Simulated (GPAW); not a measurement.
## 1 ML Fe on W(110), 1 substrate layers: exchange couplings by hand from total energies

Can a spin model with one coupling foretell the energy of a further order of 1 ML Fe on W(110), 1 substrate layers?

Method: LDA; plane waves with GPAW's PAW setups, scalar-relativistic, in GPAW 26.7.0.

**1. The starting structure**

The cell holds 2 atoms: 1 W and 1 Fe. Cell: a = 2.741 Å, b = 2.741 Å, c = 16.101 Å, α = 90.0°, β = 90.0°, γ = 109.5°. pseudomorphic film on the substrate's lattice, hard-sphere layer spacings, unrelaxed, 14 A of vacuum. Vacuum lies along c.

**2. The parallel order**

All energies count from this run.

order1.py reads:

```python
import json
import numpy as np
from ase import Atoms
from ase.parallel import paropen, parprint
from gpaw import GPAW

atoms = Atoms(['W', 'Fe'],
    cell=[[1.582345, -2.237774, 0.0],
         [1.582345, 2.237774, 0.0],
         [0.0, 0.0, 16.101174]],
    scaled_positions=[[0.0, 0.0, 0.434751],
         [0.5, 0.5, 0.565249]],
    pbc=True,
    magmoms=[0.0, 2.8])
atoms.calc = GPAW(mode={'name': 'pw', 'ecut': 550},
    xc='LDA',
    kpts={'size': (10, 10, 1), 'gamma': True},
    occupations={'name': 'fermi-dirac', 'width': 0.1},
    convergence={'density': 1e-05, 'energy': 1e-05},
    maxiter=200,
    symmetry={'tolerance': 1e-4},
    txt='order1.txt')
e = atoms.get_potential_energy(force_consistent=True)
res = {'free_energy': e, 'energy_sigma0': atoms.get_potential_energy(), 'fermi_energy': atoms.calc.get_fermi_level()}
res['moments'] = atoms.get_magnetic_moments().tolist()
res['total'] = atoms.get_magnetic_moment()
parprint('site moments (muB):', np.round(res['moments'], 3))
parprint(f"total moment: {res['total']:.3f} muB")
parprint(f'free energy: {e:.6f} eV')
atoms.calc.write('order1.gpw')
n = atoms.calc.get_pseudo_density()
up, down = (atoms.calc.get_pseudo_density(spin=i) for i in (0, 1))
np.savez('grids.npz', density=n, spin=up - down)
with paropen('results.json', 'w') as f:
    json.dump(res, f)
```

The run is started by

```sh
$ OMP_NUM_THREADS=1 mpirun -n 2 gpaw python order1.py > order1.log
```

What it wrote:

```text
site moments (muB): [-0.123  2.479]
total moment: 2.429 muB
free energy: -19.411097 eV

--- order1.txt ---
Input parameters:
  mode=PW(ecut=550),
  convergence={'density': 1e-05, 'energy': 1e-05},
  kpts=MonkhorstPack(size=(10, 10, 1), gamma=True),
  maxiter=200,
  occupations=Occupations(name='fermi-dirac', width=0.1),
  symmetry=Symmetry(tolerance=0.0001),
  xc=XC(name='LDA')

Diagonalizing LCAO Hamiltonian
[...]
|          6 |        -3.530 |     1.000 |        -2.848 |     1.000 |
|          7 |        -2.786 |     1.000 |        -1.535 |     1.000 |
[...]
|         15 |         2.019 |     0.000 |         2.256 |     0.000 |
|         16 |         2.420 |     0.000 |         2.355 |     0.000 |
|         17 |         3.984 |     0.000 |         4.035 |     0.000 |
|         18 |         4.289 |     0.000 |         4.345 |     0.000 |

No gap
No difference between direct/indirect transitions

[key lines of the parts left out:]
Free energy:     -19.411097
Converged in 19 steps
dipole moment: (-11.834629, 0.000000, 0.054600)  # |e|*Ang
Fermi level: -0.680
```

It took 74 s on 2 MPI ranks of Arm Neoverse N1, shared host; peak memory 0.48 GiB.

Spin moment in the augmentation sphere by atom:

```
atom  spin moment in the augmentation sphere (μB)
  W1                                        -0.12
 Fe2                                         2.48
```

Read from the output:

```
magnetization : 2.429 μB
final state   : ferromagnetic
```

After 19 cycles the largest moment stands at 2.48 μB.

**3. The orders used for the fit**

The other orders were run with the same settings, on meshes that hold the same points. Free energies (smearing 0.1 eV, its entropy term included) are divided by the number of Fe atoms; q is in fractions of the reciprocal vectors of the first run's cell.

```
              order  atoms     mesh  free energy (eV)  eV per Fe  largest moment (μB)
                F +      2  10×10×1          -19.4111   -19.4111                 2.48
AF q=(1/2,1/2,0) +-      4   5×10×1          -38.4983   -19.2491                 2.39
```

**4. Counting neighbours**

With E = −Σ J e_i·e_j over ordered pairs of unit vectors, turning a neighbour from parallel to opposed costs 2J a Fe atom. So an order lies 2 Σ n J over the parallel one, n being the opposed neighbours in each shell.

```
shell  distance (Å)  neighbours  opposed in AF q=(1/2,1/2,0) +-  opposed in AF q=(0,1/2,0) +-
   J1          2.74           4                               4                             2
   J2          3.16           2                               0                             2
```

Only J1 is kept.

**5. Solving**

```
2 × 4 × J1 = +161.96 meV    (AF q=(1/2,1/2,0) +-)
J1 = +20.24 meV
```

**6. The test**

The couplings now give the orders that were left out:

```
2 × 2 × (+20.24) = +80.96 meV    (AF q=(0,1/2,0) +-)
```

The runs themselves:

```
            order  atoms    mesh  free energy (eV)  eV per Fe  largest moment (μB)  over the parallel order (meV)  foretold (meV)
AF q=(0,1/2,0) +-      4  10×5×1          -38.7203   -19.3601                 2.46                         +50.95          +80.96
```

**7. One more shell**

The miss asks for the next shell, which takes one more order into the fit and leaves none for a test.

```
2 × 4 × J1 = +161.96 meV    (AF q=(1/2,1/2,0) +-)
2 × 2 × J1 + 2 × 2 × J2 = +50.95 meV    (AF q=(0,1/2,0) +-)
J1 = +20.24 meV
J2 = -7.51 meV
```

**8. Results**

```
J1 (Fe–Fe at 2.74 Å)                : 20.2 meV
largest miss on the orders left out : 30 meV
J1 with 2 shells                    : 20.2 meV
J2 with 2 shells                    : -7.51 meV
```

The model misses the order left out by 30 meV, 19 % of the span of the orders, so it fails: these couplings alone don't describe the crystal. With the next shell added the couplings are J1 = +20.24 and J2 = -7.51 meV, untested. The first dropped shell that the test feels is J2 at 3.16 Å. The site moments spread by 3.7 % over the orders. In a metal couplings reach far, and the mesh was not tested. The couplings are effective ones: further shells with opposed neighbours are folded into them or show in the miss. No mean-field temperature is given: it needs a model that holds, an unfrustrated order and couplings in all three dimensions.

[Logs and program files are shortened in this print: banners, set-up blocks, solver, clock and traceback lines can be left out without a mark of their own.]

[Logs are printed without paths, hosts, clocks, repeated set-up lines and the standing remarks that a program may print on its own settings, such as how far it seeks lower states.]

[Hosts, paths, dates, database ids (printed as entryN), source tags and the programs' standing remarks are cut or masked in the printed files.]

[Where a cell is said to come from a database of computed structures, the database is the Materials Project.]
